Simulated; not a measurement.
# C(111) slab, H on both faces: relax, then compare functionals

The script relaxes the structure on one functional and then asks how far other functionals disagree on that geometry.

Calculated with an electronic-structure code; Kohn-Sham DFT, LDA, PAW, plane waves; other functionals as single points.

**1. The starting structure**

The cell holds 192 atoms: 160 C and 32 H. Its edges and angles: a = 10.089 Å, b = 10.089 Å, c = 22.932 Å, α = 90.0°, β = 90.0°, γ = 120.0°. Diamond-structure C (a = 3.567 A), (111) slab of 10 atomic planes, 4 x 4 surface cells, H on the broken bonds of both faces, 12 A of vacuum; displaced by a Gaussian of 0.02 A. Regions: slab, 160 atoms (160 C); hydrogen, 32 atoms (32 H). Vacuum lies along c.

**2. Script and output**

The script builds the cell with ASE, from fixed seeds where it draws at random, so the run can be repeated from this text alone. The cell is 8.7 Å or more across in its periodic directions, and the Γ point alone is taken as a first sampling. That is coarse for a crystal this narrow. Occupations are fixed because a gap is expected. No cutoff is typed, so the potentials' recommended one is used (420 eV, 500 eV under r2SCAN). Relaxations have a force tolerance of 0.05 eV/Å and at most 102 steps, at fixed cell. Other functionals then run as single points, where residual forces hint at how far their own minimum lies, scaled by the stiffness.

File workflow.py:

```python
import time
import warnings
import numpy as np
from ase import Atoms
from ase.build import bulk, make_supercell, surface
from ase.neighborlist import neighbor_list
import dft as az

warnings.simplefilter("ignore", az.DeckWarning)
u = bulk('C', 'diamond', a=3.567)
u.positions += np.array([0.0877, 0.0877, 0.0877]) @ u.cell[:]; u.wrap(eps=1e-6)
full = surface(u, [1, 1, 1], 7, vacuum=5)
full.set_cell(full.cell.cellpar(), scale_atoms=True)  # standard orientation
full.set_tags(0)
full = make_supercell(full, [[4, 0, 0], [-4, 4, 0], [0, 0, 1]])
full.set_cell(full.cell.cellpar(), scale_atoms=True)  # standard orientation
z = full.positions[:, 2] - full.positions[:, 2].min()
keep = (z > 1.96) & (z < 10.91)
i, j, D = neighbor_list('ijD', full, 1.78)
miss = keep[i] & ~keep[j]
bond = {'C': 1.09}
caps = [full.positions[a] + d / np.linalg.norm(d) * bond[full[a].symbol] for a, d in zip(i[miss], D[miss])]
atoms = full[keep] + Atoms('H' * len(caps), caps)
atoms.set_tags([0] * keep.sum() + [1] * len(caps))
atoms.center(vacuum=6, axis=2); atoms.pbc = True
atoms.rattle(0.02, seed=90059)
atoms.wrap()
bond_cut = {('C', 'C'): 1.85, ('C', 'H'): 1.34}  # longest bond (A)
print("formula", atoms.get_chemical_formula(mode="reduce") if len(atoms) < 20 else atoms.get_chemical_formula())
print("cell (A, deg)", np.round(atoms.cell.cellpar(), 3))

def setup(atoms):
    return (
        az.Crystal.from_ase(atoms)
        .calculation()
        .functional("lda")
        .kpoints(1, 1, 1)
        .occupations("fixed")
    )

def relaxed(atoms):
    steps = []
    calc = setup(atoms).relax(force_tolerance=0.05, max_steps=102).forces()
    keep = lambda event: steps.append(event["data"]) if event["event"] == "relax_step" and event["data"].get("accepted", True) else None
    try:
        az.Session.from_yaml(calc.to_yaml()).plan(threads=4).execute(on_event=keep)
    except az.NonConvergedError as error:
        print("relaxation stopped at the step limit:", str(error).split(". ")[0])
    final = atoms.copy()
    if steps[-1].get("cell"):
        final.set_cell(steps[-1]["cell"]["cell_ang"])
    final.positions = steps[-1]["positions_ang"]
    print(f"{len(steps)} steps, energy change {steps[-1]['lagrangian_ev'] - steps[0]['lagrangian_ev']:+.3f} eV, largest force component {steps[-1]['allowed_force_max_ev_ang']:.3f} eV/A", flush=True)
    return final

def gap_of(report):
    e = np.concatenate(report["eigenvalues_ev"]); f = np.concatenate(report["occupations"])
    f = f / f.max()  # a half-filled level counts on both sides, so the gap is then zero
    return e[f > 0.3].max(), e[f < 0.7].min()

free = atoms.copy()
free.set_constraint()
before = setup(free).forces().band_table().run(threads=4).report
start = time.time()
final = relaxed(atoms)
final.set_constraint()
print(f"relaxation took {time.time() - start:.0f} s; cell now", final.cell.cellpar().round(3))
after = setup(final).forces().band_table().run(threads=4).report
print("              F (eV/atom)  largest force  gap (eV)")
for name, r in (("as built", before), ("relaxed", after)):
    homo, lumo = gap_of(r)
    print(f"{name:12s} {r['free_energy_ev'] / len(atoms):12.5f} {np.linalg.norm(r['forces_ev_ang'], axis=1).max():14.3f} {max(lumo - homo, 0):9.3f}")

def bonds(a):
    i, j, d = neighbor_list("ijd", a, bond_cut)
    pair = np.array(["-".join(sorted(p)) for p in zip(np.array(a.symbols)[i], np.array(a.symbols)[j])])
    return {str(p): (int((pair == p).sum() // 2), round(float(d[pair == p].mean()), 3), round(float(d[pair == p].std()), 3)) for p in sorted(set(pair))}

print("bonds as built (count, mean, spread):", bonds(atoms))
print("bonds relaxed:                       ", bonds(final))
print("other functionals on the relaxed geometry")
print("    functional  rms force (eV/A)  gap (eV)  time (s)")
for xc, vdw in [("pbe", "d4"), ("pbe", None), ("r2scan", None)]:
    start = time.time()
    try:
        r = setup(final).functional(xc, dispersion=vdw or 'none').forces().band_table().run(threads=4).report
    except az.DftError as error:
        print(xc, 'failed:', str(error)[:110])
        continue
    homo, lumo = gap_of(r)
    print(f"{xc + ('+' + vdw if vdw else ''):>14s} {np.sqrt(np.mean(np.square(r['forces_ev_ang']))):17.3f} {max(lumo - homo, 0):9.3f} {time.time() - start:9.1f}", flush=True)
```

The run is started by

```sh
> python workflow.py
```

Output:

```text
formula C160H32
cell (A, deg) [ 10.089  10.089  22.932  90.     90.    120.   ]
4 steps, energy change -5.631 eV, largest force component 0.030 eV/A
relaxation took 35 s; cell now [ 10.089  10.089  22.932  90.     90.    120.   ]
              F (eV/atom)  largest force  gap (eV)
as built       -205.07399          4.969     2.668
relaxed        -205.10332          0.031     2.918
bonds as built (count, mean, spread): {'C-C': (304, 1.545, 0.027), 'C-H': (32, 1.096, 0.028)}
bonds relaxed:                        {'C-C': (304, 1.536, 0.005), 'C-H': (32, 1.115, 0.0)}
other functionals on the relaxed geometry
    functional  rms force (eV/A)  gap (eV)  time (s)
        pbe+d4             0.123     2.852      17.7
           pbe             0.140     2.852      15.3
        r2scan             0.181     3.272      38.8
```

The job ended after 2.3 min (4 threads of AMD EPYC 9R14 (Zen 4), shared host; peak memory 6.3 GiB; 8.6 min of CPU time).

**3. Analysis**

The atoms that moved most (Å):

```csv
atom,dx,dy,dz,length
C159,-0.058,-0.032,-0.118,0.135
C112,0.011,-0.011,0.118,0.119
C129,0.005,0.015,-0.113,0.114
C149,0.009,-0.002,-0.103,0.103
H172,0.035,0.030,-0.089,0.100
H175,-0.007,-0.005,0.097,0.098
C102,0.046,-0.003,0.085,0.097
C89,0.019,0.013,-0.094,0.097
```

These labels count atoms from 1, where the script counts from 0.

**4. Outcome**

* energy gained by relaxing: 29.3 meV/atom
* largest force: 5.0 → 0.031 eV/Å
* gap on the mesh: 2.67 → 2.92 eV
* residual force on the relaxed geometry: 0.12 eV/Å (PBE+D4) to 0.18 eV/Å (r2SCAN)
* gap under the other functionals: 2.85 eV (PBE) to 3.27 eV (r2SCAN)

In words: Relaxing lowers the energy by 29.3 meV/atom over 4 accepted steps, the start counted, which includes undoing the random displacements of the start. Mean bond lengths within the typed cutoffs (spread in brackets): C-C 1.545 (0.027) → 1.536 (0.005) Å; C-H 1.096 (0.028) → 1.115 (0.000) Å. Relaxing widens the gap by 0.25 eV. On that geometry r2SCAN leaves the largest residual forces, 0.18 eV/Å r.m.s. against 0.0065 for the functional that relaxed it. The other functionals move the gap by up to 0.35 eV, against 0.25 eV for the relaxation. Part of the relaxation's effect on the gap and on the spread of bonds only undoes the random displacements. Unless the band edges fold onto the sampled k-points, the gap at this level is narrower than the printed one, by up to an eV in wide bands, and a small gap may close. Local and semilocal functionals put gaps too low. The library's default PAW files were made with PBE and serve all functionals here, which enters the differences, as does r2SCAN's higher cutoff. In a slab, wire or cluster the gap can be set by surface or vacuum states and not by the bulk bands. The k-sampling is coarse for a crystal this narrow and wasn't tested: gaps can be off by tenths of an eV or more and small forces by their own size; differences on the same mesh are the more reliable part, a hybrid's apart.

[Logs are printed without paths, hosts, clocks, repeated set-up lines and the standing remarks that a program may print on its own settings, such as how far it seeks lower states.]

[Hosts, paths, dates, database ids (printed as entryN), source tags and the programs' standing remarks are cut or masked in the printed files.]

[Scripts of this kind were picked in part by their result: those with far moves, changed bonds, near-zero gaps or large misses at database cells are mostly left out.]
